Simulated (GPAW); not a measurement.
Records of electronic-structure calculations.

```
Screening of a field by 1T-MnSSe monolayer
1.0
     3.40194    0.00000    0.00000
    -1.70096    2.94616    0.00000
     0.00000    0.00000   20.77030
Se Mn S
1 1 1
Direct
  0.66666 0.33333 0.43331
  0.00000 0.00000 0.50575
  0.33333 0.66667 0.56669
# method: GPAW, PAW setups; slab in vacuum (and 2 further levels or steps)
# program: GPAW 26.7.0
# settings of one run: mode pw, cutoff 400 eV, PBE, k mesh (9, 9), fermi-dirac smearing, smearing width 0.05 eV, nbands 160, dipole on, probe 6.8 Å, vac 9 Å, collinear spin, starting moments 0 4 0 μB
# cost: 9 runs, 26 min in all on 1 thread of Arm Neoverse V2, shared host (the runs of this entry)
# notes: The relaxation of atoms and cell ran in a fully periodic cell without the dipole layer, so the atoms of this polar layer felt a small spurious field. One magnetic start was tried; another order may lie lower. The layer’s cell and atoms come from the relaxation; spin-orbit coupling and temperature are left out.
# work function, upper and lower face: 5.574 and 5.069 eV
# dipole along the normal: -0.0278 e Å
# induced dipole per field: 0.274 e Å per V/Å
# out-of-plane polarisability per area, α/(ε0 A): 4.95 Å
```

[Logs are printed without paths, hosts, clocks, repeated set-up lines and the standing remarks that a program may print on its own settings, such as how far it seeks lower states.]

[Hosts, paths, dates, database ids (printed as entryN), source tags and the programs' standing remarks are cut or masked in the printed files.]
